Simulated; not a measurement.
# Calculated records

### 4-layer Hf2CO2 MXene (AA) in a perpendicular field

The cell holds 20 atoms: 8 O, 8 Hf and 4 C. Cell: a = 3.336 Å, b = 3.336 Å, c = 40.571 Å, α = 90.0°, β = 90.0°, γ = 120.0°. Regions: layer 1: Hf2CO2 MXene, 5 atoms (2 O, 2 Hf and 1 C); layer 2: Hf2CO2 MXene, 5 atoms (2 O, 2 Hf and 1 C); layer 3: Hf2CO2 MXene, 5 atoms (2 O, 2 Hf and 1 C); layer 4: Hf2CO2 MXene, 5 atoms (2 O, 2 Hf and 1 C). Vacuum lies along c.

| Item | Value |
| --- | --- |
| method | plane-wave DFT, PBE-D3(BJ), built-in PAW (and 1 further level or step) |
| program | unnamed code |
| settings of one run | cutoff 420 eV, 18×18×1 k-mesh, Fermi-Dirac occupations, smearing width 0.02585 eV, 4 layers, stack 4-layer Hf2CO2 MXene (AA), PAW set soft 2 |
| cost | 6 runs, 75 min in all on 4 threads of Arm Neoverse V1, shared host (the runs of this entry) |
| notes | The program’s warnings: xc potential rough in thin density. Semilocal functionals give gaps that are too small, and excitons are not included. Spin-orbit coupling is left out, which matters for the bands of elements this heavy. The MXene’s terminations sit over the metal atoms of its far layer; the site over carbon or nitrogen, which some compounds prefer, was not run. |
| gap without field | 0.714 eV |
| ionisation energy, upper face | 5.26 eV |
| electron affinity, upper face | 4.55 eV |
| equivalent conductor thickness, atoms held | 21.2 Å |

The induced dipole equals that of a perfect conductor 21.21 Å thick, while the outer atoms lie 22.57 Å apart; an out-of-plane ε follows only once a thickness t is chosen, by 1 − 1/ε = 21.21 Å / t. The gap goes from 0.71 eV to 0.26 eV at 0.3 V/Å.

[Hosts, paths, dates, database ids (printed as entryN), source tags and the programs' standing remarks are cut or masked in the printed files.]

[Maps of the electrostatic potential energy from the program leave out the sawtooth potential of an applied field or a dipole correction, so their vacuum need not be flat; planar profiles and work functions include it.]
